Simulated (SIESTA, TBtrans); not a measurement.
# Green-function transport: 1 layer of Pb in Ca(111), on the host's in-plane sites, first of a series, part 4 of 4

How does the conductance change along a series of junctions, the first being 1 layer of Pb in Ca(111), on the host's in-plane sites? The current runs along the third cell vector; the first and last atoms are layers of the leads.

SIESTA 5.4.2 and TBtrans 5.4.2; LDA, numerical atomic orbitals (SZP), PseudoDojo norm-conserving files converted to PSML; Green functions with half-infinite leads (the session's first sound run).

So far, conductance (G₀): step 4 (T(E) at 0 V, 15 atoms, case layers 1) 0.666; step 8 (3 layers of Pb in Ca(111), on the host's in-plane sites, case …) 0.635; step 10 (18 atoms, case layers 4) 0.722; step 12 (18 atoms, case layers 5) 0.675; step 14 (18 atoms, case layers 6) 0.704.

## Step 16: The junction at zero bias, 15 atoms: split = 0.25

This step: LDA, numerical atomic orbitals (SZP), PseudoDojo norm-conserving files converted to PSML; periodic run of the junction (SIESTA 5.4.2).

System of this step: 1 layer of Pb in Ca(111), on the host's in-plane sites. The cell holds 15 atoms: 14 Ca and 1 Pb. Cell: a = 3.903 Å, b = 3.903 Å, c = 47.029 Å, α = 90.0°, β = 90.0°, γ = 60.0°. Regions: left electrode layer, 3 atoms (3 Ca); scattering region, 9 atoms (8 Ca and 1 Pb); right electrode layer, 3 atoms (3 Ca). The structure's axis is c.

Changed here: layers 1; split 0.25. The split norm shapes the second zeta. The electrode was run again at this level first.

Input file DEV.fdf:

```
SystemLabel DEV
NumberOfAtoms 15
NumberOfSpecies 2
%block ChemicalSpeciesLabel
  1 20 Ca
  2 82 Pb
%endblock ChemicalSpeciesLabel
LatticeConstant 1.0 Ang
%block LatticeVectors
  3.903229 0.000000 0.000000
  1.951615 3.380296 0.000000
  0.000000 0.000000 47.029006
%endblock LatticeVectors
AtomicCoordinatesFormat Ang
%block AtomicCoordinatesAndAtomicSpecies
  0.000000 0.000000 1.593487 1
  1.951615 1.126765 4.780460 1
  3.903229 2.253531 7.967434 1
  0.000000 0.000000 11.154407 1
  1.951615 1.126765 14.341381 1
  3.903229 2.253531 17.528354 1
  0.000000 0.000000 20.327530 2
  1.951615 1.126765 23.126705 1
  3.903229 2.253531 26.313678 1
  0.000000 0.000000 29.500652 1
  1.951615 1.126765 32.687625 1
  3.903229 2.253531 35.874599 1
  0.000000 0.000000 39.061572 1
  1.951615 1.126765 42.248546 1
  3.903229 2.253531 45.435519 1
%endblock AtomicCoordinatesAndAtomicSpecies
XC.Functional LDA
XC.Authors PW92
PAO.BasisSize SZP
PAO.EnergyShift 0.01 Ry
PAO.SplitNorm 0.25
Mesh.Cutoff 300 Ry
ElectronicTemperature 300 K
Spin non-polarized
MaxSCFIterations 200
SCF.MustConverge true
SCF.DM.Tolerance 0.0001
SCF.H.Tolerance 0.001 eV
SCF.Mixer.Method Pulay
SCF.Mixer.Weight 0.05
SCF.Mixer.History 10
WriteMullikenPop 1
%block kgrid.MonkhorstPack
  8 0 0 0.0
  0 8 0 0.0
  0 0 2 0.0
%endblock kgrid.MonkhorstPack
%block TS.Elecs
  Left
  Right
%endblock TS.Elecs
%block TS.Elec.Left
  HS ELEC.TSHS
  chemical-potential Left
  semi-inf-direction -A3
  electrode-position 1
  bulk true
  Eta 0.0001 eV
  Out-of-core true
  tbt.Out-of-core false
%endblock TS.Elec.Left
%block TS.Elec.Right
  HS ELEC.TSHS
  chemical-potential Right
  semi-inf-direction +A3
  electrode-position end -1
  bulk true
  Eta 0.0001 eV
  Out-of-core true
  tbt.Out-of-core false
%endblock TS.Elec.Right
%block TS.ChemPots
  Left
  Right
%endblock TS.ChemPots
%block TS.ChemPot.Left
  mu V/2
  contour.eq
    begin
      C-Left
      T-Left
    end
%endblock TS.ChemPot.Left
%block TS.Contour.C-Left
  part circle
  from -70.0 eV + V/2 to -10 kT + V/2
  points 40
  method g-legendre
%endblock TS.Contour.C-Left
%block TS.Contour.T-Left
  part tail
  from prev to inf
  points 10
  method g-fermi
%endblock TS.Contour.T-Left
%block TS.ChemPot.Right
  mu -V/2
  contour.eq
    begin
      C-Right
      T-Right
    end
%endblock TS.ChemPot.Right
%block TS.Contour.C-Right
  part circle
  from -70.0 eV - V/2 to -10 kT - V/2
  points 40
  method g-legendre
%endblock TS.Contour.C-Right
%block TS.Contour.T-Right
  part tail
  from prev to inf
  points 10
  method g-fermi
%endblock TS.Contour.T-Right
TS.Elecs.Neglect.Principal true
TS.Contours.Eq.Pole 2.5 eV
%block TS.Contours.nEq
  neq
%endblock TS.Contours.nEq
%block TS.Contour.nEq.neq
  part line
  from -|V|/2 - 5 kT to |V|/2 + 5 kT
  delta 0.02 eV
  method mid-rule
%endblock TS.Contour.nEq.neq
Diag.ParallelOverK true
SaveElectrostaticPotential true
DM.UseSaveDM true
SolutionMethod diagon
TS.HS.Save true
```

Command:

```sh
$ OMP_NUM_THREADS=1 mpirun -n 2 siesta DEV.fdf > s0.v0.scf0.out
```

Log:

```text
[...]
initatomlists: Number of atoms, orbitals, and projectors:     15   126   270
siesta: k-grid: Number of k-points = 77
Attempting to read DM from file... Failed...
InitMesh: MESH = 36 x 36 x 500 = 648000
[...]
iscf     Eharris(eV)        E_KS(eV)     FreeEng(eV)     dDmax    Ef(eV) dHmax(eV)
[...]
scf:   25   -16624.210238   -16624.210243   -16624.233991  0.000050 -3.153490  0.001566
   scf:   26   -16624.210238   -16624.210241   -16624.233992  0.000256 -3.153564  0.004187
   scf:   27   -16624.210228   -16624.210234   -16624.233992  0.000083 -3.153610  0.002128
   scf:   28   -16624.210235   -16624.210235   -16624.233992  0.000018 -3.153612  0.000348
[...]
SCF Convergence by DM+H criterion
max |DM_out - DM_in|         :     0.0000177841
max |H_out - H_in|      (eV) :     0.0003475150
SCF cycle converged after 28 iterations
siesta:         Total =  -16624.210235
siesta:         Fermi =      -3.153612
Job completed
```

It took 33 s on 2 MPI ranks of Arm Neoverse V1, shared host; peak memory 0.53 GiB.

Counted from each run's Fermi level, the end layer's on-site energies lie 0.0070 eV from those of the bulk electrode, a small step on average.

## Step 17: Transmission at zero bias, 15 atoms: split = 0.25

This step: LDA, numerical atomic orbitals (SZP), PseudoDojo norm-conserving files converted to PSML; Hamiltonian of the periodic cell between leads' self-energies (TBtrans 5.4.2).

Input file TBT.fdf:

```
TS.Voltage 0 eV
TBT.HS DEV.TSHS
%block TBT.k
  14 0 0 0.0
  0 14 0 0.0
  0 0 1 0.0
%endblock TBT.k
%block TBT.Contour.line
  from -1.02 eV to 1.02 eV
  delta 0.04 eV
  method mid-rule
%endblock TBT.Contour.line
TBT.T.Bulk true
TBT.DOS.Gf true
TBT.T.Eig 0
TBT.Elecs.Eta 0.0001 eV
%include DEV.fdf
```

Command:

```sh
$ OMP_NUM_THREADS=1 mpirun -n 2 tbtrans TBT.fdf > s0.v0.tbt0.out
```

Log:

```text
[set-up: chosen lines alone; mixer, timer, moment and ruler lines and repeats of a warning are left out throughout]
                           *  WELCOME TO TBtrans  *
reinit: Reading from file TBT.fdf
reinit: System Label: DEV
tbt: Number of transport k-points = 100
tbt: Electronic temperature (reference)             =  300.0000 K
tbt: No applied bias
tbt:           >> Electrodes <<
tbt: >> Left
tbt:   Chemical shift                               =    0.000000 eV
tbt:   Electronic temperature                       =  300.000000 K
[...]
tbt:   Electronic temperature                       =  300.000000 K
tbt:   Electrode self-energy imaginary Eta          =  0.1000E-03 eV
ts:              >> TBtrans contour <<
 Left principal cell is perfect!
 Right principal cell is perfect!
Region (9): [A]-device
  [ 4 -- 12 ]
  [ 1 -- 3 ]
  [ 4 -- 5 ]
  [ 13 -- 15 ]
  [ 11 -- 12 ]
Region (5): [TRI] device region
tbt: [memory] sum of electrode and sparse: 857.492 kB
tbt: Estimated file size of DEV.TBT.nc: 2.516 MB
[...]
Currents (ensure entire Fermi function window):
Left -> Right, V [V] / I [A]:  0.00000     V /  0.00000     A
Left -> Right, V [V] / P [W]:  0.00000     V /  0.00000     W
```

It took 8.4 s on 2 MPI ranks; peak memory 0.21 GiB.

One spin. Transmission against energy, zero at the Fermi level:

```
energy (eV)  transmission
     -1.000         0.808
     -0.920         0.788
     -0.880         0.807
     -0.800         0.811
     -0.720         0.784
     -0.640         0.753
     -0.600         0.710
     -0.520         0.699
     -0.440         0.766
     -0.360         0.737
     -0.320         0.742
     -0.240         0.717
     -0.160         0.704
     -0.120         0.698
     -0.040         0.704
      0.000         0.649
      0.040         0.650
      0.120         0.626
      0.160         0.617
      0.240         0.661
      0.320         0.635
      0.360         0.622
      0.400         0.680
      0.440         0.664
      0.520         0.737
      0.600         0.754
      0.640         0.735
      0.720         0.667
      0.800         0.704
      0.880         0.759
      0.920         0.786
      0.960         0.793
      1.000         0.783
```

The conductance is 0.666 G0, within 0.5 % of that of the case layers 1. Per area that is a resistance of 0.00256 Ω µm², or 1.16 fΩ m² once the contact resistance of the lead's 1.218 channels (thermal mean) is taken off.

## Step 18: The series together

The series side by side:

| case | conductance (G₀) |
| --- | --- |
| layers 1 | 0.6655 |
| layers 2 | 0.7876 |
| layers 3 | 0.6352 |
| layers 4 | 0.7221 |
| layers 5 | 0.6750 |
| layers 6 | 0.7037 |
| layers 1; split 0.25 | 0.6655 |

The runs together. The transmission by energy, zero at the Fermi level:

```csv
energy (eV),layers 1,layers 2,layers 3,layers 5,layers 6,layers 1; split 0.25
-1.000,0.808,0.641,0.652,0.642,0.503,0.808
-0.920,0.788,0.620,0.606,0.612,0.495,0.788
-0.800,0.811,0.598,0.593,0.596,0.534,0.811
-0.680,0.789,0.662,0.659,0.577,0.621,0.789
-0.600,0.710,0.665,0.648,0.513,0.592,0.710
-0.520,0.699,0.701,0.646,0.517,0.676,0.699
-0.440,0.766,0.739,0.603,0.534,0.712,0.766
-0.400,0.753,0.763,0.558,0.553,0.696,0.753
-0.280,0.729,0.753,0.661,0.596,0.663,0.729
-0.200,0.703,0.757,0.605,0.628,0.694,0.703
-0.120,0.698,0.748,0.604,0.606,0.705,0.698
0.000,0.649,0.810,0.656,0.681,0.708,0.649
0.120,0.626,0.755,0.620,0.805,0.716,0.626
0.200,0.653,0.628,0.603,0.752,0.675,0.653
0.280,0.659,0.649,0.642,0.779,0.679,0.659
0.400,0.680,0.701,0.678,0.685,0.631,0.680
0.520,0.737,0.746,0.703,0.758,0.699,0.737
0.600,0.754,0.731,0.647,0.745,0.846,0.754
0.680,0.704,0.692,0.641,0.751,0.850,0.704
0.800,0.704,0.710,0.647,0.786,0.878,0.704
0.920,0.786,0.720,0.586,0.842,0.826,0.786
0.960,0.793,0.719,0.587,0.830,0.795,0.793
1.000,0.783,0.737,0.614,0.798,0.773,0.783
```

## Step 19: Summary of results

| Quantity | Value |
| --- | --- |
| conductance, layers 1 | 0.666 G₀ |
| conductance, layers 1; split 0.25, no harm here | 0.666 G₀ |

**Reading.** The conductance goes from 0.666 to 0.704 G0 as the number of layers goes from 1 to 6, not monotonically: its largest value, 0.788 G0, lies at 2 and its least, 0.635 G0, at 3. In the case layers 1 the junction passes 55 % of what the lead's channels allow. The geometry stands as built, unrelaxed; at zero bias the first case bears forces up to 0.52 eV/Å on atoms away from the electrode layers. The transverse mesh and the energy step were not refined, so the conductance is not shown to be converged. The film keeps the host's in-plane lattice and layer stacking, a strained phase that need not be stable. Spin-orbit coupling is left out. Of the session's 22 records, 6 are not shown: repeated electrode runs and relaxations, cycles of the same form as earlier ones, some side tests of settings, or summaries that rest on unsound runs.

[Logs are printed without paths, hosts, clocks, repeated set-up lines and the standing remarks that a program may print on its own settings, such as how far it seeks lower states.]

[Hosts, paths, dates, database ids (printed as entryN), source tags and the programs' standing remarks are cut or masked in the printed files.]

[The hand estimate by Mott's formula is printed only where it lies within 25 % of the full integral.]
